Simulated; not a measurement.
System: Ge2H (hydrogen-terminated (111) film, 4 layers).

The cell holds 6 atoms: 4 Ge and 2 H. Its edges and angles: a = 4.001 Å, b = 4.001 Å, c = 37.400 Å, α = 90.0°, β = 90.0°, γ = 120.0°. It derives from Ge. Vacuum lies along c.

```xyz
6
Lattice="4.0008 0.0000 0.0000 -2.0004 3.4648 0.0000 0.0000 0.0000 37.4000" Properties=species:S:1:pos:R:3
Ge    0.0000    2.3099   16.7013
Ge    0.0000    0.0000   17.4822
Ge    0.0000    0.0000   19.9178
Ge    2.0004    1.1549   20.6987
H     0.0000    2.3099   15.1496
H     2.0004    1.1549   22.2504
```

The structure was relaxed with PBEsol (ions only). The runs that relaxed it are not among those shown.

Gaps computed with an electronic-structure code without a self-energy: PBEsol 0.71 eV.

Question: Estimate the G0W0@PBEsol gap with 6×6×1 mesh, 764 empty bands, screening to 75 eV, PAW set soft_1 files.

About 1.52 eV: on its mesh the run moves the gap from 0.71 eV by +0.80 eV. Bands and cutoff are finite, so the gap is not at the basis limit. The miss can reach some tenths of an eV and take either sign; the mesh is an error of its own. In a film the band edges may be surface states, so its gap need not approach the bulk's. At these cutoffs the gaps of films stand short of the band limit, often by tenths of an eV, while the trend with thickness is less touched. In a film the band edges may be surface states, so its gap need not approach the bulk's. At these cutoffs the gaps of films stand short of the band limit, often by tenths of an eV, while the trend with thickness is less touched. The mesh in the plane is coarse for a sheet; gap and any exciton binding can still move on denser ones. The many-body steps are scalar-relativistic: spin-orbit coupling is not in them.

What the underlying runs cost (PBEsol, Ge2H, 6 atoms, k-mesh 6×6×1, cutoff 420 eV), all on 1 × NVIDIA H100 80GB HBM3 (shared by up to 6 runs) with 3 threads of AMD EPYC 7R13 (Zen 3), shared host:

| run | empty bands | screening cutoff | frequencies | wall time |
| --- | --- | --- | --- | --- |
| SCF and bands | – | – | – | 18 s |
| G0W0 | 764 | 75 eV | contour deformation | 61 s |

[Paths, hosts, dates, memory and timing lines, banners, echoed tables and standing remarks are left out of the program output.]

[Logs are printed without paths, hosts, clocks, repeated set-up lines and the standing remarks that a program may print on its own settings, such as how far it seeks lower states.]

[Runs of the session that timed out or met a known fault of the program may be left out.]

[Cells called generated may have been cut or substituted from an entry of the Crystallography Open Database or the Materials Project.]

[Hosts, paths, dates, database ids (printed as entryN), source tags and the programs' standing remarks are cut or masked in the printed files.]
